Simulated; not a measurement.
# SbP (model cell, started as NiAs type): phonon inputs changed, part 2 of 2

Wanted: the effect of changed and faulty phonon settings on SbP (model cell, started as NiAs type).

DFT r2SCAN, scalar-relativistic, plane waves, PAW.

So far. Step 2 (Modes at Γ): Before it was imposed, the acoustic sum rule was missed by 1.9e-4 eV/Å². Small misses are needed for a sound result but don't prove that mesh and cutoff are converged. The lowest optical mode is imaginary, 215.0i cm⁻¹, so the energy falls along it. Step 3 (Phonons on a q mesh): Symmetry leaves 2 wavevectors to solve. The lowest mode among them, the acoustic zeros apart, lies at Γ and is imaginary, 215.0i cm⁻¹, so the energy falls along it.

The structure was built from a prototype and need not be the compound's stable phase.

**5. Test: cold smearing 0.2 eV**

The change under test: cold smearing 0.2 eV. Smearing changes how the states near the Fermi level or the gap screen a displacement.

The input, input.yaml:

```yaml
crystal:
  lattice:
    - [3.8101862182, 2.9157e-06, 0.0]
    - [-1.9050956341, 3.2997166003, 0.0]
    - [0.0, 0.0, 7.137504629]
  atoms:
    - { symbol: Sb, position: [0.0, 0.0, 0.0] }
    - { symbol: Sb, position: [0.0, 0.0, 0.5] }
    - { symbol: P, position: [0.3333333333, 0.6666666667, 0.25] }
    - { symbol: P, position: [0.6666666667, 0.3333333333, 0.75] }
kpoints:
  mp_grid: { grid: [12, 12, 6] }
hamiltonian:
  xc: r2scan
scf:
  occupations: { method: cold, width: 0.2 }
output:
  eigenvalues: true
phonons:
  method: dfpt
  qmesh: [2, 2, 1]
  temperatures: { t_max: 1000, t_step: 50 }
  qpath:
    path:
      - [[0.0, 0.0, 0.0], [0.5, 0.0, 0.0], [0.33333333, 0.33333333, 0.0], [0.0, 0.0, 0.0], [0.0, 0.0, 0.5], [0.5, 0.0, 0.5], [0.33333333, 0.33333333, 0.5], [0.0, 0.0, 0.5]]
      - [[0.5, 0.0, 0.5], [0.5, 0.0, 0.0]]
      - [[0.33333333, 0.33333333, 0.5], [0.33333333, 0.33333333, 0.0]]
    npoints: 10
```

Run with:

```sh
$ dft run input.yaml --threads 4 --pin off --max-ram 7168MiB --backend cpu --events-out ev --progress --plain --runs-dir out
```

Numbers of over 12 decimals in the logs are rounded to 6 here.

What it wrote:

```text
Engine: dft, aarch64-unknown-linux-gnu
Pseudopotentials: kind: paw
Pseudopotential: Sb, paw, valence charge 15, recommended cutoff 500 eV (meta_gga), Sb.paw
Pseudopotential: P, paw, valence charge 5, recommended cutoff 500 eV (meta_gga), P.paw
Functional definition: r2SCAN
  parameter k0 = 0.174
  parameter k1 = 0.065
  parameter a1 = 4.9479
  exchange = r2scan_x(k0 = k0, k1 = k1, a1 = a1)
  correlation = r2scan_c
Crystal: 4 atoms, lattice volume = 89.737 Å³
Basis set: ecut = 500 eV, 2229 PW (Γ), exchange–correlation on 150×150×270 points (125 copies of the dense FFT grid, shifted against one another)
Bands: 24, of which v1, the nominal top of the filled ones, is band 20 counted from 1 (19 counted from 0)
Symmetry: 24 space group operations
k-points: 242 of 864 (irreducible under 2 space group operations, time reversal used)
Non-local potential: Sb, projectors of the file, l = 0: 2, l = 1: 2, l = 2: 2, l = 3: 2
Non-local potential: P, projectors of the file, l = 0: 2, l = 1: 2, l = 2: 2
PAW form: soft (Blöchl's): semilocal exchange-correlation on the pseudo side does not see the compensation charge
PAW frozen core: Sb, regenerated for the run's functional (the file was generated under x = pbe(κ = 0.804, μ = 0.219515), c = pbe(β = 0.066725))
PAW frozen core: P, regenerated for the run's functional (the file was generated under x = pbe(κ = 0.804, μ = 0.219515), c = pbe(β = 0.066725))
PAW one-centre angular grid: Sb, 590 points (default); XC on 160 Gauss nodes
PAW one-centre angular grid: P, 302 points (default); XC on 160 Gauss nodes
Initial density: superposition of atomic densities (neutral atoms: chi_scale 0, normalization atom), corrected by the library's trained network
Initial wavefunctions: pseudopotential atomic-orbital guess
Functional: x = r2scan, c = r2scan; τ floored in thin density (d = 2e-4 eV/Å³)
SCF iter   1: F=—  HF=-14515.339744 eV  |F-HF|=—  |Δ(HF+E_count)|=         —  Δρ=5.13e-3  dr2=1.56e-2  dr2_τ=4.36e-3  ethr=1.77e-3  ⟨swp⟩=6.6  Hψ=28202  notcnv=0
preconditioner: auto → Kerker (q_TF=auto, 2.385 Å⁻¹)  [metal: Δε(μ)=0.058 eV  Ē_g=8.160 eV  σ=0.200 eV  W_gap=0.18  n_scr=22 (ndim 8)  ℏωp=17.5 eV  f_vac=0.000  D(μ)=1.50/eV (n_scr^D=2)]
SCF iter   2: F=—  HF=-14515.374712 eV  |F-HF|=—  |Δ(HF+E_count)|=   3.50e-2  S|Δr|=    0.00e0  Δρ=2.47e-3  dr2=2.98e-3  dr2_τ=1.66e-4  ethr=3.91e-5  ⟨swp⟩=2.3  Hψ=12766  notcnv=0
SCF iter   3: F=—  HF=-14515.375615 eV  |F-HF|=—  |Δ(HF+E_count)|=   9.03e-4  S|Δr|=    0.00e0  Δρ=1.03e-3  dr2=5.96e-4  dr2_τ=2.33e-5  ethr=7.44e-6  ⟨swp⟩=1.5  Hψ=6073  notcnv=0
SCF iter   4: F=—  HF=-14515.375786 eV  |F-HF|=—  |Δ(HF+E_count)|=   1.71e-4  S|Δr|=    0.00e0  Δρ=1.56e-4  dr2=2.14e-5  dr2_τ=1.54e-6  ethr=1.49e-6  ⟨swp⟩=2.8  Hψ=8464  notcnv=0
SCF iter   5: F=—  HF=-14515.375788 eV  |F-HF|=—  |Δ(HF+E_count)|=   2.04e-6  S|Δr|=    0.00e0  Δρ=5.70e-5  dr2=3.66e-6  dr2_τ=2.80e-8  ethr=5.34e-8  ⟨swp⟩=2.7  Hψ=8180  notcnv=0
SCF iter   6: F=—  HF=-14515.375789 eV  |F-HF|=—  |Δ(HF+E_count)|=   7.90e-7  S|Δr|=    0.00e0  Δρ=8.71e-6  dr2=9.17e-8  dr2_τ=2.58e-8  ethr=9.16e-9  ⟨swp⟩=2.0  Hψ=8040  notcnv=0
SCF iter   7: F=—  HF=-14515.375789 eV  |F-HF|=—  |Δ(HF+E_count)|=   1.55e-8  S|Δr|=    0.00e0  Δρ=3.32e-6  dr2=1.30e-8  dr2_τ=2.72e-10  ethr=2.29e-10  ⟨swp⟩=2.0  Hψ=8309  notcnv=0
SCF iter   8: F=—  HF=-14515.375789 eV  |F-HF|=—  |Δ(HF+E_count)|=  3.11e-10  S|Δr|=    0.00e0  Δρ=5.68e-7  dr2=4.54e-10  dr2_τ=1.31e-11  ethr=3.26e-11  ⟨swp⟩=2.4  Hψ=10711  notcnv=0
SCF iter   9: F=—  HF=-14515.375789 eV  |F-HF|=—  |Δ(HF+E_count)|=  1.29e-10  S|Δr|=    0.00e0  Δρ=1.86e-7  dr2=2.96e-11  dr2_τ=3.05e-13  ethr=1.14e-12  ⟨swp⟩=2.1  Hψ=8162  notcnv=0
SCF iter  10: F=-14515.375789 eV  HF=-14515.375789 eV  |F-HF|=7.28e-12  |Δ(HF+E_count)|=  4.37e-11  S|Δr|=    0.00e0  Δρ=3.00e-8  dr2=7.81e-13  dr2_τ=3.34e-14  ethr=1.00e-12  ⟨swp⟩=9.6  Hψ=34569  notcnv=0
SCF 1 converged in 10 iterations: F = -14515.375789 eV  dr2 = 7.81e-13
[...]
phonons: the bands overlap, so this run is a metal and interpolates without the dipole-dipole term. If the crystal is really an insulator or semiconductor, its LO-TO splitting is missing
DFPT response loops at Γ: preconditioner auto → Kerker (q_TF=auto, 2.385 Å⁻¹) (partly filled bands, converged f_vac=0.000); β = 1.00, the filter's whole step (`scf.mixing.beta` (0.50) is not read by the response loops under this deck's `scf.mixing.preconditioner`; to damp them name `kerker` or `kerker_dos`, under which they read `scf.mixing.beta`, and type it under 1.00, their step now; both keys bind the ground state too); Broyden in place of MSR1
```

Elapsed: 4.8 min, on 4 threads of Arm Neoverse V1, shared host; peak memory 3.4 GiB.

The run was cut off at the time limit after its SCF cycle had converged; no result of it is taken.

**6. Test: Gaussian smearing 0.01 eV**

The change under test: Gaussian smearing 0.01 eV. Smearing changes how the states near the Fermi level or the gap screen a displacement.

input.yaml, as its differences from that of step 5:

```diff
@@ -15,3 +15,3 @@
 scf:
-  occupations: { method: cold, width: 0.2 }
+  occupations: { method: gaussian, width: 0.01 }
 output:
```

What it wrote:

```text
Engine: dft, aarch64-unknown-linux-gnu
Pseudopotentials: kind: paw
Pseudopotential: Sb, paw, valence charge 15, recommended cutoff 500 eV (meta_gga), Sb.paw
Pseudopotential: P, paw, valence charge 5, recommended cutoff 500 eV (meta_gga), P.paw
Functional definition: r2SCAN
  parameter k0 = 0.174
  parameter k1 = 0.065
  parameter a1 = 4.9479
  exchange = r2scan_x(k0 = k0, k1 = k1, a1 = a1)
  correlation = r2scan_c
Crystal: 4 atoms, lattice volume = 89.737 Å³
Basis set: ecut = 500 eV, 2229 PW (Γ), exchange–correlation on 150×150×270 points (125 copies of the dense FFT grid, shifted against one another)
Bands: 24, of which v1, the nominal top of the filled ones, is band 20 counted from 1 (19 counted from 0)
Symmetry: 24 space group operations
k-points: 242 of 864 (irreducible under 2 space group operations, time reversal used)
Non-local potential: Sb, projectors of the file, l = 0: 2, l = 1: 2, l = 2: 2, l = 3: 2
Non-local potential: P, projectors of the file, l = 0: 2, l = 1: 2, l = 2: 2
PAW form: soft (Blöchl's): semilocal exchange-correlation on the pseudo side does not see the compensation charge
PAW frozen core: Sb, regenerated for the run's functional (the file was generated under x = pbe(κ = 0.804, μ = 0.219515), c = pbe(β = 0.066725))
PAW frozen core: P, regenerated for the run's functional (the file was generated under x = pbe(κ = 0.804, μ = 0.219515), c = pbe(β = 0.066725))
PAW one-centre angular grid: Sb, 590 points (default); XC on 160 Gauss nodes
PAW one-centre angular grid: P, 302 points (default); XC on 160 Gauss nodes
Initial density: superposition of atomic densities (neutral atoms: chi_scale 0, normalization atom), corrected by the library's trained network
Initial wavefunctions: pseudopotential atomic-orbital guess
Functional: x = r2scan, c = r2scan; τ floored in thin density (d = 2e-4 eV/Å³)
SCF iter   1: F=—  HF=-14515.344324 eV  |F-HF|=—  |Δ(HF+E_count)|=         —  Δρ=5.14e-3  dr2=1.59e-2  dr2_τ=4.35e-3  ethr=1.77e-3  ⟨swp⟩=7.8  Hψ=30994  notcnv=0
preconditioner: auto → Resta (q_TF=auto, 2.385 Å⁻¹)  ε∞=5.6  [insulator: Δε(μ)=0.027 eV  Ē_g=8.161 eV  σ=0.010 eV  W_gap=0.56  n_scr=22 (ndim 8)  ℏωp=17.5 eV  f_vac=0.000  D(μ)=1.59/eV (n_scr^D=4)  ε∞_Penn≈5.6]
SCF iter   2: F=—  HF=-14515.378920 eV  |F-HF|=—  |Δ(HF+E_count)|=   3.46e-2  Δρ=2.35e-3  dr2=2.58e-3  dr2_τ=1.62e-4  ethr=3.97e-5  ⟨swp⟩=3.0  Hψ=14327  notcnv=0  defer=45
preconditioner: auto → Kerker (q_TF=auto, 2.385 Å⁻¹)  [metal: Δε(μ)=0.007 eV  Ē_g=8.151 eV  σ=0.010 eV  W_gap=0.35  n_scr=22 (ndim 8)  ℏωp=17.5 eV  f_vac=0.000  D(μ)=1.39/eV (n_scr^D=2)]
SCF iter   3: F=—  HF=-14515.379801 eV  |F-HF|=—  |Δ(HF+E_count)|=   8.81e-4  Δρ=1.09e-3  dr2=6.29e-4  dr2_τ=2.20e-5  ethr=6.44e-6  ⟨swp⟩=2.0  Hψ=7100  notcnv=0  defer=45
SCF iter   4: F=—  HF=-14515.380039 eV  |F-HF|=—  |Δ(HF+E_count)|=   2.38e-4  Δρ=1.70e-4  dr2=2.74e-5  dr2_τ=1.26e-6  ethr=1.57e-6  ⟨swp⟩=2.1  Hψ=8184  notcnv=0  defer=45
SCF iter   5: F=—  HF=-14515.380042 eV  |F-HF|=—  |Δ(HF+E_count)|=   2.24e-6  Δρ=6.09e-5  dr2=3.61e-6  dr2_τ=2.73e-8  ethr=6.86e-8  ⟨swp⟩=2.3  Hψ=7665  notcnv=0  defer=45
SCF iter   6: F=—  HF=-14515.380043 eV  |F-HF|=—  |Δ(HF+E_count)|=   8.03e-7  Δρ=1.30e-5  dr2=2.19e-7  dr2_τ=1.51e-8  ethr=9.02e-9  ⟨swp⟩=3.0  Hψ=11140  notcnv=0  defer=45
SCF iter   7: F=—  HF=-14515.380042 eV  |F-HF|=—  |Δ(HF+E_count)|=   6.71e-8  Δρ=3.08e-6  dr2=1.20e-8  dr2_τ=4.92e-10  ethr=5.46e-10  ⟨swp⟩=2.5  Hψ=11491  notcnv=0  defer=45
SCF iter   8: F=—  HF=-14515.380042 eV  |F-HF|=—  |Δ(HF+E_count)|=  2.62e-10  Δρ=7.14e-7  dr2=6.86e-10  dr2_τ=4.25e-12  ethr=3.00e-11  ⟨swp⟩=3.0  Hψ=10837  notcnv=0  defer=45
SCF iter   9: F=—  HF=-14515.380042 eV  |F-HF|=—  |Δ(HF+E_count)|=  1.86e-10  Δρ=1.51e-7  dr2=2.42e-11  dr2_τ=3.58e-13  ethr=1.71e-12  ⟨swp⟩=2.6  Hψ=10124  notcnv=0  defer=45
SCF iter  10: F=-14515.380042 eV  HF=-14515.380042 eV  |F-HF|=5.46e-12  |Δ(HF+E_count)|=  1.82e-12  Δρ=2.50e-8  dr2=6.27e-13  dr2_τ=1.35e-14  ethr=1.00e-12  ⟨swp⟩=8.1  Hψ=30930  notcnv=0
SCF 1 converged in 10 iterations: F = -14515.380042 eV  dr2 = 6.27e-13
[...]
phonons: the bands overlap, so this run is a metal and interpolates without the dipole-dipole term. If the crystal is really an insulator or semiconductor, its LO-TO splitting is missing
DFPT response loops at Γ: preconditioner auto → Kerker (q_TF=auto, 2.385 Å⁻¹) (partly filled bands, converged f_vac=0.000); β = 1.00, the filter's whole step (`scf.mixing.beta` (0.50) is not read by the response loops under this deck's `scf.mixing.preconditioner`; to damp them name `kerker` or `kerker_dos`, under which they read `scf.mixing.beta`, and type it under 1.00, their step now; both keys bind the ground state too); Broyden in place of MSR1
```

Elapsed: 3 min, on 4 threads; peak memory 3.4 GiB.

The run was cut off at the time limit after its SCF cycle had converged; no result of it is taken.

**7. Summary of results**

- highest optical mode at the zone centre (no LO-TO term), base: 217 cm⁻¹
- lowest optical zone-centre mode, base: -215 cm⁻¹

What this shows: With SCF threshold 0.001 eV the run was stopped at its time limit after 285 s, which says nothing on the setting. With cold smearing 0.2 eV the run was stopped at its time limit after 285 s, which says nothing on the setting. With Gaussian smearing 0.01 eV the run was stopped at its time limit after 179 s, which says nothing on the setting. The base run itself has imaginary modes: it ran to its end, but the structure is not a minimum. The q mesh is too sparse to interpolate, so only the solved wavevectors are given. With no gap, or one that is small against the smearing, the frequencies hang on the k mesh and the smearing, most of all near Kohn anomalies. Spin-orbit coupling is left out, which can matter for the heavy elements here. The starting cell was built on a prototype and not taken from a measurement, so the phase need not exist. These are harmonic frequencies at zero temperature: anharmonic shifts, linewidths and thermal expansion are left out.

[Logs are printed without paths, hosts, clocks, repeated set-up lines and the standing remarks that a program may print on its own settings, such as how far it seeks lower states.]

[Hosts, paths, dates, database ids (printed as entryN), source tags and the programs' standing remarks are cut or masked in the printed files.]
